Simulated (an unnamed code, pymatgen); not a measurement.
**Simulating diffraction from Ni2Bi**

Wanted: positions, intensities and indices of the lines of Ni2Bi. A made-up structure: cell and coordinates come from a PBE relaxation of a made-up starting structure.

Library: pymatgen 2026.9.24; kinematic powder X-ray diffraction, neutral independent atoms without anomalous dispersion, Lorentz-polarisation factor of an unpolarised beam without monochromator.

## Run 1: Cu Kα (mean) X-rays, λ = 1.54184 Å

Contents of run.py:

```python
from pymatgen.analysis.diffraction.xrd import XRDCalculator
from pymatgen.core import Lattice, Structure

s = Structure.from_spacegroup(
    "P-3m1", Lattice.hexagonal(4.01081, 3.59924),
    ["Bi", "Ni"],
    [[0, 0, 0],
     [2/3, 1/3, 0.41541]], tol=1e-3)
print(s.composition.formula, "|", len(s), "sites | density %.3f g/cm^3" % s.density)
calc = XRDCalculator(wavelength="CuKa")
pat = calc.get_pattern(s, two_theta_range=(10, 90))
print("2theta      d       I   hkl x multiplicity")
for tt, d, i, hkls in zip(pat.x, pat.d_hkls, pat.y, pat.hkls):
    if i >= 1:
        print("%7.3f %7.4f %7.2f  " % (tt, d, i) + " ".join("(" + " ".join(map(str, h["hkl"])) + ")x%d" % h["multiplicity"] for h in hkls))
```

```console
$ python run.py
```

```text
Ni2 Bi1 | 3 sites | density 10.808 g/cm^3
2theta      d       I   hkl x multiplicity
 24.736  3.5992    4.90  (0 0 0 1)x2
 25.647  3.4735   31.68  (1 0 -1 0)x6
 35.931  2.4994  100.00  (1 0 -1 1)x12
 45.216  2.0054   41.09  (2 -1 -1 0)x6
 50.730  1.7996    6.33  (0 0 0 2)x2
 52.216  1.7518    4.79  (2 -1 -1 1)x12
 52.705  1.7367    4.95  (2 0 -2 0)x6
 57.693  1.5979   14.52  (1 0 -1 2)x12
 59.058  1.5642   23.83  (2 0 -2 1)x12
 70.280  1.3394   14.40  (2 -1 -1 2)x12
 71.919  1.3128    4.24  (3 -1 -2 0)x12
 76.178  1.2497    6.60  (2 0 -2 2)x12
 77.373  1.2334   21.96  (3 -1 -2 1)x24
 79.967  1.1997    1.08  (0 0 0 3)x2
 83.493  1.1578    6.92  (3 0 -3 0)x6
 85.659  1.1340    6.63  (1 0 -1 3)x12
 88.764  1.1022    1.46  (3 0 -3 1)x12
```

Run time: 1.1 s on 4 threads of Arm Neoverse V2 (shared host), peak memory 0.17 GiB.

17 lines are printed; the strongest is 101 at 35.93° (d = 2.499 Å).

## Run 2: Cu Kα (mean) X-rays, λ = 1.54184 Å

Changes to run.py:

```diff
@@ -10 +10 @@
-calc = XRDCalculator(wavelength="CuKa")
+calc = XRDCalculator(wavelength="CuKa", debye_waller_factors={"Bi": 0.75, "Ni": 1.43})
```

```console
$ python run.py
```

```text
Ni2 Bi1 | 3 sites | density 10.808 g/cm^3
2theta      d       I   hkl x multiplicity
 24.736  3.5992    5.30  (0 0 0 1)x2
 25.647  3.4735   33.49  (1 0 -1 0)x6
 35.931  2.4994  100.00  (1 0 -1 1)x12
 45.216  2.0054   39.03  (2 -1 -1 0)x6
 50.730  1.7996    5.92  (0 0 0 2)x2
 52.216  1.7518    5.11  (2 -1 -1 1)x12
 52.705  1.7367    4.92  (2 0 -2 0)x6
 57.693  1.5979   13.36  (1 0 -1 2)x12
 59.058  1.5642   21.32  (2 0 -2 1)x12
 70.280  1.3394   12.08  (2 -1 -1 2)x12
 71.919  1.3128    3.95  (3 -1 -2 0)x12
 76.178  1.2497    5.52  (2 0 -2 2)x12
 77.373  1.2334   17.60  (3 -1 -2 1)x24
 83.493  1.1578    5.17  (3 0 -3 0)x6
 85.659  1.1340    5.11  (1 0 -1 3)x12
 88.764  1.1022    1.44  (3 0 -3 1)x12
```

Run time: 1 s on 4 threads of Arm Neoverse V2, with other jobs on the host, peak memory 0.17 GiB.

16 lines are printed; the strongest is 101 at 35.93° (d = 2.499 Å).

## Run 3: Cu Kα (mean) X-rays, λ = 1.54184 Å

Changes to run.py:

```diff
@@ -10 +10 @@
-calc = XRDCalculator(wavelength="CuKa", debye_waller_factors={"Bi": 0.75, "Ni": 1.43})
+calc = XRDCalculator(wavelength="CuKa", debye_waller_factors={"Bi": 1.5, "Ni": 2.86})
```

```console
$ python run.py
```

```text
Ni2 Bi1 | 3 sites | density 10.808 g/cm^3
2theta      d       I   hkl x multiplicity
 24.736  3.5992    5.72  (0 0 0 1)x2
 25.647  3.4735   35.39  (1 0 -1 0)x6
 35.931  2.4994  100.00  (1 0 -1 1)x12
 45.216  2.0054   37.08  (2 -1 -1 0)x6
 50.730  1.7996    5.55  (0 0 0 2)x2
 52.216  1.7518    5.39  (2 -1 -1 1)x12
 52.705  1.7367    4.89  (2 0 -2 0)x6
 57.693  1.5979   12.32  (1 0 -1 2)x12
 59.058  1.5642   19.09  (2 0 -2 1)x12
 70.280  1.3394   10.16  (2 -1 -1 2)x12
 71.919  1.3128    3.64  (3 -1 -2 0)x12
 76.178  1.2497    4.64  (2 0 -2 2)x12
 77.373  1.2334   14.18  (3 -1 -2 1)x24
 83.493  1.1578    3.88  (3 0 -3 0)x6
 85.659  1.1340    3.97  (1 0 -1 3)x12
 88.764  1.1022    1.35  (3 0 -3 1)x12
```

Time and hardware: 1.1 s on 4 threads of Arm Neoverse V2, with other jobs on the host, peak memory 0.17 GiB.

16 lines are printed; the strongest is 101 at 35.93° (d = 2.499 Å).

## Run 4: Cu Kα (mean) X-rays, λ = 1.54184 Å

Changes to run.py:

```diff
@@ -10 +10 @@
-calc = XRDCalculator(wavelength="CuKa", debye_waller_factors={"Bi": 1.5, "Ni": 2.86})
+calc = XRDCalculator(wavelength="CuKa", debye_waller_factors={"Bi": 3.0, "Ni": 5.72})
```

```console
$ python run.py
```

```text
Ni2 Bi1 | 3 sites | density 10.808 g/cm^3
2theta      d       I   hkl x multiplicity
 24.736  3.5992    6.63  (0 0 0 1)x2
 25.647  3.4735   39.45  (1 0 -1 0)x6
 35.931  2.4994  100.00  (1 0 -1 1)x12
 45.216  2.0054   33.53  (2 -1 -1 0)x6
 50.730  1.7996    4.88  (0 0 0 2)x2
 52.216  1.7518    5.81  (2 -1 -1 1)x12
 52.705  1.7367    4.76  (2 0 -2 0)x6
 57.693  1.5979   10.52  (1 0 -1 2)x12
 59.058  1.5642   15.39  (2 0 -2 1)x12
 70.280  1.3394    7.25  (2 -1 -1 2)x12
 71.919  1.3128    3.03  (3 -1 -2 0)x12
 76.178  1.2497    3.31  (2 0 -2 2)x12
 77.373  1.2334    9.30  (3 -1 -2 1)x24
 83.493  1.1578    2.23  (3 0 -3 0)x6
 85.659  1.1340    2.45  (1 0 -1 3)x12
 88.764  1.1022    1.08  (3 0 -3 1)x12
```

It took 1.1 s on 4 threads of Arm Neoverse V2, with other jobs on the host, peak memory 0.17 GiB.

16 lines are printed; the strongest is 101 at 35.93° (d = 2.499 Å).

## Run 5

File sample.cif:

```cif
data_sample
_cell_length_a 4.01081
_cell_length_b 4.01081
_cell_length_c 3.59924
_cell_angle_alpha 90.0000
_cell_angle_beta 90.0000
_cell_angle_gamma 120.0000
_space_group_name_H-M_alt 'P-3m1'
_space_group_IT_number 164
loop_
_space_group_symop_operation_xyz
  'x,y,z'
  '-x,-y,-z'
  '-y,x-y,z'
  'y,-x+y,-z'
  '-x+y,-x,z'
  'x-y,x,-z'
  'y,x,-z'
  '-y,-x,z'
  'x-y,-y,-z'
  '-x+y,y,z'
  '-x,-x+y,-z'
  'x,x-y,z'
loop_
_atom_site_label
_atom_site_type_symbol
_atom_site_fract_x
_atom_site_fract_y
_atom_site_fract_z
_atom_site_occupancy
  Bi1 Bi 0.000000 0.000000 0.000000 1
  Ni1 Ni 0.666667 0.333333 0.41541 1
```

Contents of run.py:

```python
from pymatgen.analysis.diffraction.xrd import XRDCalculator
from pymatgen.core import Structure

s = Structure.from_file("sample.cif")
print(s.composition.formula, "|", len(s), "sites | density %.3f g/cm^3" % s.density)
calc = XRDCalculator(wavelength="CuKa", debye_waller_factors={"Bi": 0.36, "Ni": 0.38})
pat = calc.get_pattern(s, two_theta_range=(0, 1.57))
print("2theta      d       I   hkl x multiplicity")
for tt, d, i, hkls in zip(pat.x, pat.d_hkls, pat.y, pat.hkls):
    if i >= 1:
        print("%7.3f %7.4f %7.2f  " % (tt, d, i) + " ".join("(" + " ".join(map(str, h["hkl"])) + ")x%d" % h["multiplicity"] for h in hkls))
```

```console
$ python run.py
```

```text
Ni2 Bi1 | 3 sites | density 10.808 g/cm^3
ValueError: max() iterable argument is empty
```

It took 1.1 s on 4 threads of Arm Neoverse V2 (shared host), peak memory 0.17 GiB.

What went wrong?

The fault: two-theta range typed in radians. The range is in degrees of 2θ, so 0 to 1.57 holds next to nothing. This output isn't the pattern of the compound under the conditions meant.

**Reading.** The cell of run 1 is trigonal, P-3m1. In the true structure no condition holds for general hkl: the lattice is primitive. The space group sets no further condition on zones or rows. Absences alone leave P3, P-3, P312, P321, P3m1, P31m, P-31m, P-3m1, P6, P-6, P6/m, P622, P6mm, P-6m2, P-62m and P6/mmm; intensities must choose among them. pymatgen writes hexagonal indices with four numbers and prints one member of each family of equal d, which need not be the member that the centring allows; its multiplicities count absent members too.

[Logs are printed without paths, hosts, clocks, repeated set-up lines and the standing remarks that a program may print on its own settings, such as how far it seeks lower states.]

[A formula made up here can match a known compound.]
